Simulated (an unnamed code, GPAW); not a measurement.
# 1T-MnI2 bilayer, AA in an electric field, part 3 of 3

Aim: the dipole that a field along the normal induces in 1T-MnI2 bilayer, AA.

GPAW 26.7.0 and the unnamed code; unnamed-code plane waves; layer without images along its normal, relaxation of atoms and in-plane cell, with D3(BJ) dispersion (the session's first sound run).

So far. Step 9 (In a field): The dipole is now 0.172 e Å, against 3.9e-4 in the run without a field.

### Step 10. In a field

The input, run.py:

```python
import json
import numpy as np
from ase import Atoms
from gpaw import GPAW, PW
from gpaw.external import ConstantElectricField

slab = Atoms(
    ['I', 'Mn', 'I', 'I', 'Mn', 'I'],
    positions=[
        [2.03756, 1.17638, 8.00000],
        [0.00000, 0.00000, 9.66533],
        [0.00000, 2.35277, 11.32509],
        [2.03756, 1.17638, 14.72515],
        [-0.00000, -0.00000, 16.38492],
        [0.00000, 2.35277, 18.05025]],
    cell=[[4.07511, -0.0, -0.0], [-2.03756, 3.52915, -0.0], [-0.0, -0.0, 26.0502]],
    pbc=[True, True, False],
    magmoms=[0.0, 4.0, 0.0, 0.0, -4.0, 0.0])

slab.calc = GPAW(mode=PW(400), xc='PBE', kpts={'size': (9, 9, 1), 'gamma': True},
                 occupations={'name': 'fermi-dirac', 'width': 0.05}, nbands='140%',
                 convergence={'density': 1e-05}, maxiter=200,
                 poissonsolver={'dipolelayer': 'xy'},
                 external=ConstantElectricField(0.3, [0, 0, 1]),
                 symmetry={'tolerance': 1e-3}, txt='slab.txt')
result = {}
energy = slab.get_potential_energy()
fermi = slab.calc.get_fermi_level()
v = slab.calc.get_electrostatic_potential().mean((0, 1)) - fermi
n = slab.calc.get_pseudo_density().mean((0, 1))
L = slab.cell[2, 2]
z = np.arange(len(v)) * L / len(v)
low, high = slab.positions[:, 2].min(), slab.positions[:, 2].max()
below, above = np.interp([low - 5.8, high + 5.8], z, v)
slopes = [np.interp(x, z, np.gradient(v, z)) for x in (low - 5.8, high + 5.8)]
eps = np.array([[slab.calc.get_eigenvalues(k, s) for k in range(len(slab.calc.get_ibz_k_points()))]
                for s in range(slab.calc.get_number_of_spins())]) - fermi
top, bottom = eps[eps < 0].max(), eps[eps > 0].min()
dipole = slab.get_dipole_moment()[2]
print(f'energy {energy:.4f} eV, Fermi level {fermi:.4f} eV, dipole {dipole:.5f} e A')
print(f'potential 5.8 A off the faces, from the Fermi level: lower {below:.4f} eV, upper {above:.4f} eV')
print(f'slope of the potential there: lower {slopes[0]:.5f}, upper {slopes[1]:.5f} eV/A')
print(f'nearest levels on the mesh: {top:.4f} and {bottom:.4f} eV')
print('magnetic moment', round(slab.get_magnetic_moment(), 3))
result.update(energy=energy, fermi=fermi, dipole=dipole, below=below, above=above, slopes=slopes, edges=[top, bottom],
              z=z.tolist(), v=v.tolist(), n=n.tolist(), positions=slab.positions.tolist(),
              forces=slab.get_forces(apply_constraint=False).tolist(), moments=slab.get_magnetic_moments().tolist())
json.dump(result, open('result.json', 'w'))
```

On the command line:

```sh
$ OMP_NUM_THREADS=1 OPENBLAS_NUM_THREADS=1 python run.py
```

The electrostatic potential energy of an electron (without an applied field's), less the Fermi level, planar mean by z:

```csv
z (Å),"electrostatic potential energy of an electron (without an applied field's), less the Fermi level, planar mean (eV)"
0.0,4.79
0.5,6.42
1.0,6.42
1.5,6.42
2.0,6.42
2.5,6.42
3.0,6.42
3.5,6.42
4.0,6.42
4.5,6.42
5.0,6.41
5.5,6.38
6.0,6.25
6.5,5.70
7.0,3.43
7.5,-4.51
8.0,-14.2
8.5,-6.17
9.0,-1.80
9.5,-5.72
10.0,-4.39
10.5,-2.50
11.0,-10.7
11.5,-13.4
12.0,-2.07
12.5,3.05
13.0,4.04
13.5,3.10
14.0,-1.59
14.5,-13.1
15.0,-12.7
15.5,-4.02
16.0,-5.36
16.5,-7.71
17.0,-3.88
17.5,-7.40
18.0,-16.6
18.5,-8.55
19.0,-0.0157
19.5,2.45
20.0,3.01
20.5,3.13
21.0,3.16
21.5,3.16
22.0,3.16
22.5,3.16
23.0,3.16
23.5,3.16
24.0,3.17
24.5,3.16
25.0,3.17
25.5,3.16
```

The dipole is now 0.259 e Å, against 3.9e-4 in the run without a field.

### Step 11. The series

The members are put on one axis.

This step: induced dipole against applied field (GPAW 26.7.0).

Table of dipole along the normal by field:

| field (V/Å) | dipole along the normal (e·Å) |
| --- | --- |
| -0.200 | -0.172 |
| -0.100 | -0.0861 |
| -0.050 | -0.0430 |
| 0.000 | 3.9e-4 |
| 0.050 | 0.0430 |
| 0.100 | 0.0861 |
| 0.200 | 0.172 |
| 0.300 | 0.259 |

### Step 12. A changed run

One more run, with changed settings.

This step: GPAW, PAW setups; slab in vacuum (GPAW 26.7.0).

run.py: that of step 10 with these lines changed.

```diff
@@ -4,3 +4,2 @@
 from gpaw import GPAW, PW
-from gpaw.external import ConstantElectricField
 
@@ -16,3 +15,3 @@
     cell=[[4.07511, -0.0, -0.0], [-2.03756, 3.52915, -0.0], [-0.0, -0.0, 26.0502]],
-    pbc=[True, True, False],
+    pbc=[True, True, True],
     magmoms=[0.0, 4.0, 0.0, 0.0, -4.0, 0.0])
@@ -21,5 +20,4 @@
                  occupations={'name': 'fermi-dirac', 'width': 0.05}, nbands='140%',
-                 convergence={'density': 1e-05}, maxiter=200,
+                 convergence={'density': 1e-05}, maxiter=50,
                  poissonsolver={'dipolelayer': 'xy'},
-                 external=ConstantElectricField(0.3, [0, 0, 1]),
                  symmetry={'tolerance': 1e-3}, txt='slab.txt')
```

The input was rejected at the start.

The fault put into the input: a dipole layer in a cell that repeats along the normal (pbc_z = true).

### Step 13. Outcome

| Property | Result |
| --- | --- |
| work function, both faces (Fermi level placed in the gap by the smearing) | 4.79 eV |
| ionisation energy from the upper face (highest filled level on the mesh) | 5.28 eV |
| electron affinity from the upper face (lowest empty Kohn-Sham level on the mesh) | 4.26 eV |
| dipole along the normal | 3.9e-4 e Å, near the numerical noise |
| induced dipole per field | 0.862 e Å per V/Å |
| out-of-plane polarisability per area, α/(ε0 A) | 10.8 Å |

The field induces 0.862 e Å per V/Å, a polarisable thickness α/(ε0 A) of 10.8 Å beside 10.1 Å between the outermost nuclei. A perfect conductor would give the distance between its two image planes; a dielectric of thickness t gives t(1 - 1/ε). The levels nearest the Fermi level on the mesh lie 1.01 eV apart, so the slab is gapped there: the smearing puts the Fermi level inside the gap, and from either face the ionisation energy is the work function plus 0.49 eV. Both are Kohn-Sham levels on the mesh, and semilocal gaps are too small, so the affinity tends to come out too large and the ionisation energy too small. The induced dipole is linear in the field over this range. The starting lattice was a guess from atomic radii; the relaxation moved it by 7 %. The layers' spacing was relaxed with a D3(BJ) dispersion term, which the later single points do not need. With elements this heavy, spin-orbit coupling can move band edges by tenths of an eV. The small printed dipole stands for a step of -5.0 meV from the lower to the upper face, and the probes find -0.014 meV; values this small are near the numerical noise of both. One magnetic start was tried; another order may lie lower. The layer's cell and atoms come from the relaxation; spin-orbit coupling and temperature are left out.

[Logs are printed without paths, hosts, clocks, repeated set-up lines and the standing remarks that a program may print on its own settings, such as how far it seeks lower states.]

[Hosts, paths, dates, database ids (printed as entryN), source tags and the programs' standing remarks are cut or masked in the printed files.]
